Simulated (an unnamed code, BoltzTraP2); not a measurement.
**Strain and the band edges of KLiI2 (invented, CuAu-ordered zincblende type)**

What does a small strain do to the gap and valleys of KLiI2 (invented, CuAu-ordered zincblende type)? The cell was relaxed beforehand at this level; its volume lies 2.6 % under that of the starting entry.

Method: DFT PBEsol, scalar-relativistic, plane waves, PAW, in the unnamed code.

## (1) Set-up

The structure is tetragonal, space group P-4m2 (No. 115). Conventional cell: a = 4.841 Å, b = 4.841 Å, c = 7.455 Å, α = 90.00°, β = 90.00°, γ = 90.00°. Li has 4 I at 2.80 Å nearest. Nearest to K lie 4 I at 3.35 Å. I has 2 Li at 2.80 Å and 2 K at 3.35 Å nearest. Farther neighbours and most contacts between anions are not listed.

## (2) Tight relaxation

The runs that follow take small differences, which need a base closer to rest than an ordinary relaxation gives.

Contents of input.yaml:

```yaml
crystal:
  lattice:
    - [4.8406521057, 0.0, 0.0]
    - [0.0, 4.8406521057, 0.0]
    - [0.0, 0.0, 7.4545418419]
  atoms:
    - { symbol: Li, position: [0.0, 0.0, 0.0] }
    - { symbol: K, position: [0.5, 0.5, 0.5] }
    - { symbol: I, position: [0.0, 0.5, 0.1884710348] }
    - { symbol: I, position: [0.5, 0.0, 0.8115289652] }
kpoints:
  mp_grid: { grid: [6, 6, 4] }
hamiltonian:
  xc: pbesol
scf:
  occupations: { method: fixed }
output:
  forces: true
  stress: true
  eigenvalues: true
relax:
  adjacent_minimum: "off"
  f_tol: 0.001
  max_steps: 60
  cell: { stress_tol: 0.01 }
```

Command:

```sh
$ dft run input.yaml --threads 2 --pin off --max-ram 5120MiB --backend cpu --events-out ev --progress --plain --runs-dir out
```

Numbers of over 12 decimals in the logs are rounded to 6 here.

Output:

```text
Engine: dft, aarch64-unknown-linux-gnu
Pseudopotentials: kind: paw
Pseudopotential: Li, paw, valence charge 3, recommended cutoff 420 eV (normal), Li.paw
Pseudopotential: K, paw, valence charge 9, recommended cutoff 420 eV (normal), K.paw
Pseudopotential: I, paw, valence charge 17, recommended cutoff 420 eV (normal), I.paw
Functional definition: PBEsol
  exchange = pbesol_x
[...]
F+E_penalty+E_count = -16588.61537455 eV   max|allowed force component| = 4.637e-4 eV/Å   (the final SCF, on the basis selected at the relaxed cell)
  cell:  # Å, volume = 174.6389 Å³
    - [4.840630, 0.0, 0]
    - [0.0, 4.840630, 0.0]
    - [0, 0.0, 7.453104]
  atoms:
    - { symbol: Li, position: [0, 0.0, 0] }
    - { symbol: K, position: [0.5, 0.5, 0.500000] }
    - { symbol: I, position: [0, 0.5, 0.188384] }
    - { symbol: I, position: [0.5, 0.0, 0.811616] }
[key lines of the parts left out:]
SCF converged after 8 iterations
Free energy (F): -16588.615375 eV
Fermi energy:    1.198972 eV
P = ⅓ Tr σ = -0.0004 GPa (-0.004 kbar)
```

Run time: 24 s. Hardware: 2 threads of Arm Neoverse V2, shared host; peak memory 0.45 GiB.

Little changed from the start: no atom moved by 0.005 Å and no cell edge by 0.1 %.

This step gave:

* free energy: -16588.6154 eV
* pressure: -3.73e-4 GPa
* energy per atom: -4147.1538 eV
* volume per atom: 43.66 Å³
* VBM k: 0, 0, -0.5
* CBM k: 0, 0, 0
* gap on the ground-state mesh: 3.696 eV
* direct gap on the ground-state mesh: 3.722 eV

## (3) Effective masses

The curvature is taken from levels at small steps around each extremum, in 13 directions and at two step lengths.

Contents of input.yaml:

```yaml
crystal:
  lattice:
    - [4.8406302193, 0.0, 0.0]
    - [0.0, 4.8406302193, 0.0]
    - [0.0, 0.0, 7.4531039878]
  atoms:
    - { symbol: Li, position: [0.0, 0.0, 0.0] }
    - { symbol: K, position: [0.5, 0.5, 0.5] }
    - { symbol: I, position: [0.0, 0.5, 0.1883839449] }
    - { symbol: I, position: [0.5, 0.0, 0.8116160551] }
kpoints:
  mp_grid: { grid: [6, 6, 4] }
hamiltonian:
  xc: pbesol
scf:
  occupations: { method: gaussian, width: 0.01 }
  n_extra_bands: 10
output:
  eigenvalues: true
  eigenstates:
    kpoints:
      - [0.0, 0.0, 0.0]
      - [0.006163282, 0.0, 0.0]
      - [0.0, 0.006163282, 0.0]
      - [0.0, 0.0, 0.009489587]
      - [0.004358098, 0.004358098, 0.0]
      - [0.004358098, -0.004358098, 0.0]
      - [0.004358098, 0.0, 0.006710151]
      - [0.004358098, 0.0, -0.006710151]
      [... 98 more points cut here ...]
checkpoint:
  read: start.run
  write: ck
  compress: false
  write_wavefunctions: false
  write_every: 100000
```

Output:

```text
Warning: checkpoint.read: basis.xc_grid differs: saved 2, current 1 (points along each axis for each point of the dense box; where the key is left out runs that use forces, runs that use the stress, dielectric runs by a finite field, finite-displacement phonons, runs of phonons.displacement_patterns under a GGA or a meta-GGA, phonons by method: dfpt, dielectric runs by the response, runs on support functions, runs on [...]
[...]
--- Band table (eV; the first three rows and the last of 30) ---
  k-point 0: bands = [... 19 lower, 0.4356, 0.9564, 1.1723, 1.1723, 4.8950, 5.7923, 7.1896, 8.3532, ... 6 higher]
  k-point 1: bands = [... 19 lower, 0.4249, 0.7724, 1.1858, 1.1858, 5.3057, 5.9790, 7.2837, 7.7968, ... 6 higher]
  k-point 2: bands = [... 19 lower, 0.4146, 0.5360, 1.1990, 1.1990, 5.9528, 6.2880, 6.7831, 7.8755, ... 6 higher]
  k-point 29: bands = [... 19 lower, 0.2333, 0.4937, 0.4937, 0.7126, 6.6316, 6.6316, 7.1241, 8.6502, ... 6 higher]
[key lines of the parts left out:]
SCF converged after 3 iterations
Free energy (F): -16588.615420 eV
Fermi energy:    3.047002 eV
```

It took 32 s on 2 threads; peak memory 0.56 GiB; 63 s of CPU time.

This step gave:

```
energy per atom                     : -4147.1539 eV
gap                                 : 3.696 eV
direct gap on the ground-state mesh : 3.723 eV
least direct gap at the extrema     : 3.723 eV
```

Principal masses from central differences at 0.008 and 0.03 1/Å; none where several bands meet, where no mass tensor could be fitted or where the gap at the point is too small for a parabola. Band extrema:

```csv
band,point,k1,k2,k3,valleys in the zone,degeneracy,E - E_VBM (eV),direct gap there (eV),m1 (m_e),m2 (m_e),m3 (m_e),DOS mass of one valley (m_e),conductivity mass (m_e),non-parabolicity (1/eV)
conduction,Γ,0,0,0,1,1,3.696,3.723,0.374,0.4,0.4,0.391,0.391,-
valence,Z,0,0,-0.5,1,2,0,4.754,-,-,-,-,-,-
```

The refined gap is 3.696 eV, within a few meV of the value on the ground-state mesh. Spin–orbit coupling is left out, and with these heavy atoms it can move the edges and change the masses.

## (4) Strained cell: uniform, +0.5 %

Uniform scaling of the cell gives the volume potentials and the stiffness against it.

The cell differs from the one that the last finished run ended in (a 4.841 → 4.865 Å, b 4.841 → 4.865 Å, c 7.453 → 7.490 Å).

Contents of input.yaml:

```yaml
crystal:
  lattice:
    - [4.8648333703, 0.0, 0.0]
    - [0.0, 4.8648333703, 0.0]
    - [0.0, 0.0, 7.4903695077]
  atoms:
    - { symbol: Li, position: [0.0, 0.0, 0.0] }
    - { symbol: K, position: [0.5, 0.5, 0.5] }
    - { symbol: I, position: [0.0, 0.5, 0.1883839449] }
    - { symbol: I, position: [0.5, 0.0, 0.8116160551] }
kpoints:
  mp_grid: { grid: [4, 4, 4] }
hamiltonian:
  xc: pbesol
scf:
  occupations: { method: gaussian, width: 0.01 }
  n_extra_bands: 8
output:
  forces: true
  stress: true
  eigenvalues: true
  eigenstates: { kpoints: [[0.0, 0.0, 0.0], [0.0, 0.0, 0.5]] }
  write_potential: true
  volumetric_format: npy
relax:
  adjacent_minimum: "off"
  f_tol: 0.002
  max_steps: 30
```

Output:

```text
[...]
k-point 17: bands = [... 19 lower, 0.1528, 0.4068, 0.4068, 0.6215, 6.5331, 6.5331, 7.0215, 8.5097, ... 4 higher]
--- Relaxed structure (2 steps of the walk, 2 accepted, 0 SCFs on fresh bases) ---
  F+E_penalty+E_count = -16588.61325386 eV   max|allowed force component| = 6.086e-4 eV/Å
  atoms:
    - { symbol: Li, position: [0, 0.0, 0.0] }
    - { symbol: K, position: [0.5, 0.5, 0.5] }
    - { symbol: I, position: [0, 0.5, 0.188634] }
    - { symbol: I, position: [0.5, 0.0, 0.811366] }
[key lines of the parts left out:]
SCF converged after 4 iterations
Free energy (F): -16588.613254 eV
Fermi energy:    2.934930 eV
P = ⅓ Tr σ = -0.1625 GPa (-1.625 kbar)
```

Run time: 8.9 s. Hardware: 2 threads; peak memory 0.43 GiB.

Hardly anything moved in the relaxation; the energy changed by under 0.2 meV an atom.

A gap read on the k-mesh alone can miss the band edges.

From the run's Fermi level; bands 1 to 23 are filled. Levels at the listed points:

```csv
k1,k2,k3,band 21 (eV),band 22 (eV),band 23 (eV),band 24 (eV),band 25 (eV),band 26 (eV)
0,0,0,-2.078,-1.865,-1.865,1.841,2.769,4.156
0,0,0.5,-2.488,-1.841,-1.841,2.894,3.221,3.756
```

The pressure is -0.16 GPa.

## (5) Strained cell: uniform, -0.5 %

The opposite sign, so that central differences cancel the even orders.

The cell differs from the one that the last finished run ended in (a 4.865 → 4.816 Å, b 4.865 → 4.816 Å, c 7.490 → 7.416 Å).

Changes to input.yaml since step 4:

```diff
@@ -2,5 +2,5 @@
   lattice:
-    - [4.8648333703, 0.0, 0.0]
-    - [0.0, 4.8648333703, 0.0]
-    - [0.0, 0.0, 7.4903695077]
+    - [4.8164270682, 0.0, 0.0]
+    - [0.0, 4.8164270682, 0.0]
+    - [0.0, 0.0, 7.4158384679]
   atoms:
```

Output:

```text
[...]
Crystal: 4 atoms, lattice volume = 172.032 Å³
Basis set: ecut = 420 eV, 3333 PW (Γ), exchange–correlation on 72×72×100 points (8 copies of the dense FFT grid, shifted against one another)
Bands: 31, of which v1, the nominal top of the filled ones, is band 23 counted from 1 (22 counted from 0)
Symmetry: 8 space group operations
[...]
k-point 17: bands = [... 19 lower, 0.3168, 0.5836, 0.5836, 0.8073, 6.7320, 6.7320, 7.2290, 8.7934, ... 4 higher]
--- Relaxed structure (2 steps of the walk, 2 accepted, 0 SCFs on fresh bases) ---
  F+E_penalty+E_count = -16588.61311946 eV   max|allowed force component| = 1.283e-6 eV/Å
  atoms:
    - { symbol: Li, position: [0, 0.0, 0] }
    - { symbol: K, position: [0.500000, 0.500000, 0.5] }
    - { symbol: I, position: [0, 0.500000, 0.188105] }
    - { symbol: I, position: [0.500000, 0.0, 0.811895] }
[key lines of the parts left out:]
SCF converged after 4 iterations
Free energy (F): -16588.613119 eV
Fermi energy:    3.162356 eV
P = ⅓ Tr σ = 0.1799 GPa (1.799 kbar)
```

The job ended after 9.7 s (2 threads; peak memory 0.42 GiB).

Hardly anything moved in the relaxation; the energy changed by under 0.2 meV an atom.

From the run's Fermi level; bands 1 to 23 are filled. Levels at the listed points:

```csv
k1,k2,k3,band 21 (eV),band 22 (eV),band 23 (eV),band 24 (eV),band 25 (eV),band 26 (eV)
0,0,0,-2.103,-1.884,-1.884,1.855,2.72,4.129
0,0,0.5,-2.535,-1.855,-1.855,2.917,3.261,3.715
```

The pressure is 0.18 GPa.

## (6) Strained cell: along x, +0.5 %

A stretch along x gives the potentials and stresses for that axis.

The cell differs from the one that the last finished run ended in (a 4.816 → 4.865 Å, b 4.816 → 4.841 Å, c 7.416 → 7.453 Å).

Changes to input.yaml since step 5:

```diff
@@ -2,5 +2,5 @@
   lattice:
-    - [4.8164270682, 0.0, 0.0]
-    - [0.0, 4.8164270682, 0.0]
-    - [0.0, 0.0, 7.4158384679]
+    - [4.8648333703, 0.0, 0.0]
+    - [0.0, 4.8406302193, 0.0]
+    - [0.0, 0.0, 7.4531039878]
   atoms:
```

Output:

```text
[...]
Crystal: 4 atoms, lattice volume = 175.512 Å³
Basis set: ecut = 420 eV, 3433 PW (Γ), exchange–correlation on 72×72×100 points (8 copies of the dense FFT grid, shifted against one another)
Bands: 31, of which v1, the nominal top of the filled ones, is band 23 counted from 1 (22 counted from 0)
Symmetry: 4 space group operations
[...]
k-point 26: bands = [... 19 lower, 0.2092, 0.4614, 0.4687, 0.6850, 6.6013, 6.6043, 7.0947, 8.6089, ... 4 higher]
--- Relaxed structure (4 steps of the walk, 4 accepted, 0 SCFs on fresh bases) ---
  F+E_penalty+E_count = -16588.61442938 eV   max|allowed force component| = 1.346e-4 eV/Å
  atoms:
    - { symbol: Li, position: [0.0, 0.0, -0.000428604] }
    - { symbol: K, position: [0.5, 0.5, 0.499575] }
    - { symbol: I, position: [0.0, 0.5, 0.188740] }
    - { symbol: I, position: [0.5, 0.0, 0.812113] }
[key lines of the parts left out:]
SCF converged after 4 iterations
Free energy (F): -16588.614429 eV
Fermi energy:    3.013558 eV
P = ⅓ Tr σ = -0.0504 GPa (-0.504 kbar)
```

It took 26 s on 2 threads; peak memory 0.45 GiB.

Hardly anything moved in the relaxation; the energy changed by under 0.2 meV an atom.

From the run's Fermi level; bands 1 to 23 are filled. Levels at the listed points:

```csv
k1,k2,k3,band 21 (eV),band 22 (eV),band 23 (eV),band 24 (eV),band 25 (eV),band 26 (eV)
0,0,0,-2.09,-1.885,-1.868,1.842,2.749,4.14
0,0,0.5,-2.507,-1.859,-1.842,2.902,3.232,3.745
```

## (7) Strained cell: along x, -0.5 %

The opposite sign, so that central differences cancel the even orders.

The cell differs from the one that the last finished run ended in (a 4.865 → 4.816 Å).

Changes to input.yaml since step 6:

```diff
@@ -2,3 +2,3 @@
   lattice:
-    - [4.8648333703, 0.0, 0.0]
+    - [4.8164270682, 0.0, 0.0]
     - [0.0, 4.8406302193, 0.0]
```

Output:

```text
[...]
Crystal: 4 atoms, lattice volume = 173.766 Å³
Basis set: ecut = 420 eV, 3365 PW (Γ), exchange–correlation on 72×72×100 points (8 copies of the dense FFT grid, shifted against one another)
Bands: 31, of which v1, the nominal top of the filled ones, is band 23 counted from 1 (22 counted from 0)
Symmetry: 4 space group operations
[...]
k-point 26: bands = [... 19 lower, 0.2590, 0.5200, 0.5273, 0.7417, 6.6592, 6.6618, 7.1540, 8.6900, ... 4 higher]
--- Relaxed structure (4 steps of the walk, 4 accepted, 0 SCFs on fresh bases) ---
  F+E_penalty+E_count = -16588.61435062 eV   max|allowed force component| = 1.413e-4 eV/Å
  atoms:
    - { symbol: Li, position: [0.0, 0.0, 0.000443219] }
    - { symbol: K, position: [0.5, 0.5, 0.500423] }
    - { symbol: I, position: [0.0, 0.5, 0.188007] }
    - { symbol: I, position: [0.5, 0.0, 0.811126] }
[key lines of the parts left out:]
SCF converged after 4 iterations
Free energy (F): -16588.614351 eV
Fermi energy:    3.090079 eV
P = ⅓ Tr σ = 0.0564 GPa (0.564 kbar)
```

Elapsed: 26 s, on 2 threads; peak memory 0.45 GiB.

Hardly anything moved in the relaxation; the energy changed by under 0.2 meV an atom.

From the run's Fermi level; bands 1 to 23 are filled. Levels at the listed points:

```csv
k1,k2,k3,band 21 (eV),band 22 (eV),band 23 (eV),band 24 (eV),band 25 (eV),band 26 (eV)
0,0,0,-2.1,-1.89,-1.872,1.844,2.733,4.137
0,0,0.5,-2.523,-1.862,-1.844,2.9,3.241,3.719
```

(Continued in part 2 of 2.)

[Launcher and loader lines and one remark on files are left out of these logs.]

[Logs are printed without paths, hosts, clocks, repeated set-up lines and the standing remarks that a program may print on its own settings, such as how far it seeks lower states.]

[Hosts, paths, dates, database ids (printed as entryN), source tags and the programs' standing remarks are cut or masked in the printed files.]
